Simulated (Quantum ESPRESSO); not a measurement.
**Carriers in SnCl2 (invented, CdI2 type)**

Wanted: the gap, valleys, effective masses and constant-relaxation-time transport of SnCl2 (invented, CdI2 type).

Method: DFT PBEsol, scalar-relativistic, plane waves, PseudoDojo norm-conserving pseudopotentials, in Quantum ESPRESSO 7.5.

### Step 1. The structure

Symmetry: P-3m1, No. 164, trigonal system. The conventional cell has a = 3.903 Å, b = 3.903 Å, c = 6.487 Å, α = 90.00°, β = 90.00°, γ = 120.00°. Nearest to Sn lie 6 Cl at 2.76 Å. Cl has 3 Sn at 2.76 Å nearest. Farther neighbours and most contacts between anions are not listed.

Structure file:

```cif
data_structure
_symmetry_space_group_name_H-M 'P-3m1'
_symmetry_Int_Tables_number 164
_cell_length_a 3.9032
_cell_length_b 3.9032
_cell_length_c 6.4870
_cell_angle_alpha 90.000
_cell_angle_beta 90.000
_cell_angle_gamma 120.000
_cell_volume 85.59
loop_
_atom_site_label
_atom_site_type_symbol
_atom_site_symmetry_multiplicity
_atom_site_Wyckoff_symbol
_atom_site_fract_x
_atom_site_fract_y
_atom_site_fract_z
_atom_site_occupancy
Sn1 Sn 1 a 0.00000 0.00000 0.00000 1
Cl1 Cl 2 d 0.33333 0.66667 0.24564 1
```

### Step 2. A first look on a coarse mesh

A coarse mesh with broad smearing shows cheaply whether there is a gap and how far the cell is from rest. The later settings follow from it.

probe.in reads:

```
&CONTROL
  calculation = 'scf'
  prefix      = 'x'
  outdir      = './tmp'
  pseudo_dir  = './pseudo'
  tprnfor     = .true.
  tstress     = .true.
  verbosity   = 'high'
/
&SYSTEM
  ibrav       = 0
  nat         = 3
  ntyp        = 2
  ecutwfc     = 72.0
  occupations = 'smearing'
  smearing    = 'gaussian'
  degauss     = 0.01
/
&ELECTRONS
  conv_thr         = 1.0d-07
  mixing_beta      = 0.7
  electron_maxstep = 100
/
ATOMIC_SPECIES
 Sn    118.7100  Sn.upf
 Cl     35.4500  Cl.upf
CELL_PARAMETERS angstrom
     3.903230287    0.000000000    0.000000000
    -1.951615144    3.380296586    0.000000000
     0.000000000    0.000000000    6.486970000
ATOMIC_POSITIONS crystal
 Sn     0.000000000   0.000000000   0.000000000
 Cl     0.333333333   0.666666667   0.245644000
 Cl     0.666666667   0.333333333   0.754356000
K_POINTS automatic
 6 6 4 0 0 0
```

The run is started by

```sh
> OMP_NUM_THREADS=1 mpirun -n 4 pw.x -nk 4 -in probe.in > probe.out
```

Output:

```text
Program PWSCF v.7.5

     This program is part of the open-source Quantum ESPRESSO suite
     for quantum simulation of materials; please cite
         "P. Giannozzi et al., J. Phys.:Condens. Matter 21 395502 (2009);
         "P. Giannozzi et al., J. Phys.:Condens. Matter 29 465901 (2017);
         "P. Giannozzi et al., J. Chem. Phys. 152 154105 (2020);
     in publications or presentations arising from this work. More details at

     Message from routine setup:
     using ibrav=0 with symmetry is DISCOURAGED, use correct ibrav instead

     G-vector sticks info
     --------------------
     sticks:   dense  smooth     PW     G-vecs:    dense   smooth      PW
     Sum        1069    1069    313                47623    47623    7403

     Using Slab Decomposition

     bravais-lattice index     =            0
     lattice parameter (alat)  =       7.3760  a.u.
     unit-cell volume          =     577.5871 (a.u.)^3
     number of atoms/cell      =            3
     number of atomic types    =            2
     number of electrons       =        28.00
     number of Kohn-Sham states=           18
     kinetic-energy cutoff     =      72.0000  Ry
     charge density cutoff     =     288.0000  Ry
     scf convergence threshold =      1.0E-07
     mixing beta               =       0.7000
     number of iterations used =            8  plain     mixing
     Exchange-correlation= PBESOL
                           (   1   4  10   8   0   0   0)

     celldm(1)=   7.376036  celldm(2)=   0.000000  celldm(3)=   0.000000
     celldm(4)=   0.000000  celldm(5)=   0.000000  celldm(6)=   0.000000

     crystal axes: (cart. coord. in units of alat)
               a(1) = (   1.000000   0.000000   0.000000 )
               a(2) = (  -0.500000   0.866025   0.000000 )
               a(3) = (   0.000000   0.000000   1.661949 )

     reciprocal axes: (cart. coord. in units 2 pi/alat)
               b(1) = (  1.000000  0.577350 -0.000000 )
               b(2) = (  0.000000  1.154701  0.000000 )
               b(3) = (  0.000000 -0.000000  0.601703 )

     PseudoPot. # 1 for Sn read from file:
     ./pseudo/Sn.upf
     Pseudo is Norm-conserving + core correction, Zval = 14.0
     Using radial grid of 1628 points,  6 beta functions with:
                l(1) =   0
                l(2) =   0
                l(3) =   1
                l(4) =   1
                l(5) =   2
                l(6) =   2

     PseudoPot. # 2 for Cl read from file:
     ./pseudo/Cl.upf
     Pseudo is Norm-conserving + core correction, Zval =  7.0
     Using radial grid of 1028 points,  6 beta functions with:
                l(1) =   0
                l(2) =   0
                l(3) =   1
                l(4) =   1
                l(5) =   2
                l(6) =   2

     atomic species   valence    mass     pseudopotential
     Sn               14.00   118.71000     Sn( 1.00)
     Cl                7.00    35.45000     Cl( 1.00)

     12 Sym. Ops., with inversion, found

                                    s                        frac. trans.

      isym =  1     identity

 cryst.   s( 1) = (     1          0          0      )
                  (     0          1          0      )
                  (     0          0          1      )

 cart.    s( 1) = (  1.0000000  0.0000000  0.0000000 )
                  (  0.0000000  1.0000000  0.0000000 )
                  (  0.0000000  0.0000000  1.0000000 )

      isym =  2     180 deg rotation - cart. axis [1,0,0]

 cryst.   s( 2) = (     1          0          0      )
                  (    -1         -1          0      )
                  (     0          0         -1      )

 cart.    s( 2) = (  1.0000000  0.0000000  0.0000000 )
                  (  0.0000000 -1.0000000  0.0000000 )
                  (  0.0000000  0.0000000 -1.0000000 )

      isym =  3     120 deg rotation - cryst. axis [0,0,1]

 cryst.   s( 3) = (     0          1          0      )
                  (    -1         -1          0      )
                  (     0          0          1      )

 cart.    s( 3) = ( -0.5000000 -0.8660254  0.0000000 )
                  (  0.8660254 -0.5000000  0.0000000 )
                  (  0.0000000  0.0000000  1.0000000 )

      isym =  4     120 deg rotation - cryst. axis [0,0,-1]

 cryst.   s( 4) = (    -1         -1          0      )
                  (     1          0          0      )
                  (     0          0          1      )

 cart.    s( 4) = ( -0.5000000  0.8660254  0.0000000 )
                  ( -0.8660254 -0.5000000  0.0000000 )
                  (  0.0000000  0.0000000  1.0000000 )

      isym =  5     180 deg rotation - cryst. axis [0,1,0]

 cryst.   s( 5) = (    -1         -1          0      )
[...]
cart.    s( 5) = ( -0.5000000 -0.8660254  0.0000000 )
[...]
isym =  6     180 deg rotation - cryst. axis [1,1,0]

 cryst.   s( 6) = (     0          1          0      )
[...]
cart.    s( 6) = ( -0.5000000  0.8660254  0.0000000 )
[...]
isym =  7     inversion

 cryst.   s( 7) = (    -1          0          0      )
[...]
cart.    s( 7) = ( -1.0000000 -0.0000000  0.0000000 )
[...]
isym =  8     inv. 180 deg rotation - cart. axis [1,0,0]

 cryst.   s( 8) = (    -1          0          0      )
[...]
cart.    s( 8) = ( -1.0000000 -0.0000000  0.0000000 )
[...]
isym =  9     inv. 120 deg rotation - cryst. axis [0,0,1]

 cryst.   s( 9) = (     0         -1          0      )
[...]
cart.    s( 9) = (  0.5000000  0.8660254  0.0000000 )
[...]
isym = 10     inv. 120 deg rotation - cryst. axis [0,0,-1]

 cryst.   s(10) = (     1          1          0      )
[...]
cart.    s(10) = (  0.5000000 -0.8660254  0.0000000 )
[...]
isym = 11     inv. 180 deg rotation - cryst. axis [0,1,0]

 cryst.   s(11) = (     1          1          0      )
                  (     0         -1          0      )
                  (     0          0          1      )

 cart.    s(11) = (  0.5000000  0.8660254  0.0000000 )
                  (  0.8660254 -0.5000000  0.0000000 )
                  (  0.0000000  0.0000000  1.0000000 )

      isym = 12     inv. 180 deg rotation - cryst. axis [1,1,0]

 cryst.   s(12) = (     0         -1          0      )
                  (    -1          0          0      )
                  (     0          0          1      )

 cart.    s(12) = (  0.5000000 -0.8660254  0.0000000 )
[...]
k = 0.0000-0.5774 0.0000 (  5944 PWs)   bands (ev):

[...]
occupation numbers
[...]
k = 0.0000-0.5774 0.1504 (  5980 PWs)   bands (ev):

[...]
occupation numbers
[...]
k = 0.0000-0.5774-0.3009 (  5960 PWs)   bands (ev):

[...]
occupation numbers
[...]
k = 0.1667 0.2887 0.0000 (  5964 PWs)   bands (ev):

[...]
occupation numbers
[...]
k = 0.1667 0.2887 0.1504 (  5967 PWs)   bands (ev):

[...]
occupation numbers
[...]
k = 0.1667 0.2887-0.3009 (  5952 PWs)   bands (ev):

[...]
occupation numbers
[...]
k = 0.1667 0.4811 0.0000 (  5970 PWs)   bands (ev):

[...]
occupation numbers
[...]
k = 0.1667 0.4811 0.1504 (  5970 PWs)   bands (ev):

[...]
occupation numbers
[...]
k = 0.1667 0.4811-0.3009 (  5964 PWs)   bands (ev):

[...]
occupation numbers
[...]
k = 0.3333 0.5774 0.0000 (  5970 PWs)   bands (ev):

[...]
occupation numbers
[...]
k = 0.3333 0.5774 0.1504 (  5973 PWs)   bands (ev):

[...]
occupation numbers
[...]
k = 0.3333 0.5774-0.3009 (  5982 PWs)   bands (ev):

[...]
9.2368  12.3738

     occupation numbers
[...]
0.0000   0.0000

          k = 0.0000 0.1925-0.1504 (  5934 PWs)   bands (ev):

[...]
8.6861  11.3376

     occupation numbers
[...]
0.0000   0.0000

          k = 0.0000 0.3849-0.1504 (  5945 PWs)   bands (ev):

   -16.4800 -16.4330 -16.4258 -16.4122 -16.4079 -10.6904 -10.3354  -2.5517
    -0.2930   0.7242   0.9611   1.7476   1.8064   4.0010   7.0518   8.6275
     8.8491  10.3294

     occupation numbers
     1.0000   1.0000   1.0000   1.0000   1.0000   1.0000   1.0000   1.0000
     1.0000   1.0000   1.0000   1.0000   1.0000   1.0000   0.0000   0.0000
     0.0000   0.0000

          k =-0.1667 0.4811-0.1504 (  5970 PWs)   bands (ev):

   -16.4796 -16.4349 -16.4312 -16.4133 -16.4019 -10.5077 -10.2910  -2.6485
    -0.4164   0.3844   0.6258   1.4758   1.7142   3.9974   7.5063   8.5084
     8.9765  10.7999

     occupation numbers
     1.0000   1.0000   1.0000   1.0000   1.0000   1.0000   1.0000   1.0000
     1.0000   1.0000   1.0000   1.0000   1.0000   1.0000   0.0000   0.0000
     0.0000   0.0000

     the Fermi energy is     5.8375 ev

!    total energy              =    -222.88996609 Ry
     estimated scf accuracy    <       0.00000001 Ry
     smearing contrib. (-TS)   =      -0.00000000 Ry
     internal energy E=F+TS    =    -222.88996609 Ry

     The total energy is F=E-TS. E is the sum of the following terms:
     one-electron contribution =    -108.07223417 Ry
     hartree contribution      =      67.30276245 Ry
     xc contribution           =     -61.39158949 Ry
     ewald contribution        =    -120.72890488 Ry

     convergence has been achieved in   7 iterations

     Forces acting on atoms (cartesian axes, Ry/au):

     atom    1 type  1   force =     0.00000000    0.00000000    0.00000000
     atom    2 type  2   force =    -0.00000000    0.00000000    0.01843515
     atom    3 type  2   force =     0.00000000   -0.00000000   -0.01843515
     The non-local contrib.  to forces
     atom    1 type  1   force =     0.00000000    0.00000000    0.00000000
     atom    2 type  2   force =     0.00000000    0.00000000   -0.12673287
     atom    3 type  2   force =     0.00000000   -0.00000000    0.12673287
     The ionic contribution  to forces
     atom    1 type  1   force =     0.00000000   -0.00000000   -0.00000000
     atom    2 type  2   force =     0.00000001   -0.00000000   10.13718629
     atom    3 type  2   force =    -0.00000001    0.00000000  -10.13718629
     The local contribution  to forces
     atom    1 type  1   force =     0.00000000   -0.00000000    0.00000000
     atom    2 type  2   force =     0.00000003   -0.00000002   -9.99547251
     atom    3 type  2   force =    -0.00000003    0.00000002    9.99547251
     The core correction contribution to forces
     atom    1 type  1   force =    -0.00000000    0.00000000    0.00000000
     atom    2 type  2   force =    -0.00000000    0.00000000    0.00319368
     atom    3 type  2   force =     0.00000000   -0.00000000   -0.00319368
     The Hubbard contrib.    to forces
     atom    1 type  1   force =     0.00000000    0.00000000    0.00000000
     atom    2 type  2   force =     0.00000000    0.00000000    0.00000000
     atom    3 type  2   force =     0.00000000    0.00000000    0.00000000
     The SCF correction term to forces
     atom    1 type  1   force =    -0.00000000   -0.00000000    0.00000000
     atom    2 type  2   force =     0.00000000   -0.00000000    0.00026056
     atom    3 type  2   force =    -0.00000000    0.00000000   -0.00026056

     Total force =     0.026071     Total SCF correction =     0.000368

     Computing stress (Cartesian axis) and pressure

          total   stress  (Ry/bohr**3)                   (kbar)     P=       43.55
   0.00034783   0.00000000   0.00000000           51.17        0.00        0.00
   0.00000000   0.00034783  -0.00000000            0.00       51.17       -0.00
   0.00000000  -0.00000000   0.00019240            0.00       -0.00       28.30

     kinetic stress (kbar)  19730.60      0.00      0.00
                                0.00  19730.60      0.00
                                0.00      0.00  19744.15

     local   stress (kbar) -14020.80      0.00     -0.00
                                0.00 -14020.80      0.00
                               -0.00      0.00  10859.91

     nonloc. stress (kbar)  -6022.03     -0.00      0.00
                               -0.00  -6022.03      0.00
                                0.00      0.00  -6034.12

     hartree stress (kbar)   9407.89     -0.00     -0.00
                               -0.00   9407.89     -0.00
                               -0.00     -0.00  -1674.51

     exc-cor stress (kbar)   5176.02     -0.00      0.00
                               -0.00   5176.02     -0.00
                                0.00     -0.00   5174.42

     corecor stress (kbar)  -8578.18      0.00     -0.00
                                0.00  -8578.18      0.00
                               -0.00      0.00  -8577.90

     ewald   stress (kbar)  -5642.34     -0.00      0.00
                               -0.00  -5642.34     -0.00
                                0.00     -0.00 -19463.65

     hubbard stress (kbar)      0.00      0.00      0.00
                                0.00      0.00      0.00
                                0.00      0.00      0.00

     DFT-D   stress (kbar)      0.00      0.00      0.00
[...]
XDM     stress (kbar)      0.00      0.00      0.00
[...]
dft-nl  stress (kbar)      0.00      0.00      0.00
                                0.00      0.00      0.00
                                0.00      0.00      0.00

     TS-vdW  stress (kbar)      0.00      0.00      0.00
                                0.00      0.00      0.00
                                0.00      0.00      0.00

     MDB     stress (kbar)      0.00      0.00      0.00
                                0.00      0.00      0.00
                                0.00      0.00      0.00

     3D-RISM stress (kbar)      0.00      0.00      0.00
                                0.00      0.00      0.00
                                0.00      0.00      0.00

     Writing all to output data dir ./tmp/x.save/ :
     XML data file, charge density, pseudopotentials, collected wavefunctions

   JOB DONE.
```

Run time: 9.9 s. Hardware: 4 MPI ranks of Arm Neoverse V1, shared host; peak memory 0.09 GiB; 39 s of CPU time.

This step gave:

| Property | Result |
| --- | --- |
| free energy | -3032.5725 eV |
| energy per atom | -1010.8575 eV |
| volume per atom | 28.53 Å³ |
| pressure | 4.355 GPa |
| gap on the ground-state mesh | 2.254 eV |

Force by atom:

| atom | x (eV/Å) | y (eV/Å) | z (eV/Å) | size |
| --- | --- | --- | --- | --- |
| Sn1 | 0.000 | 0.000 | 0.000 | 0.000 |
| Cl2 | 0.000 | 0.000 | 0.474 | 0.474 |
| Cl3 | 0.000 | 0.000 | -0.474 | 0.474 |

The cell starts compressed (4.4 GPa), and the mesh shows a gap of 2.25 eV.

[end of part 1 of 5]

[Launcher and loader lines and one remark on files are left out of these logs.]

[Logs are printed without paths, hosts, clocks, repeated set-up lines and the standing remarks that a program may print on its own settings, such as how far it seeks lower states.]

[Hosts, paths, dates, database ids (printed as entryN), source tags and the programs' standing remarks are cut or masked in the printed files.]
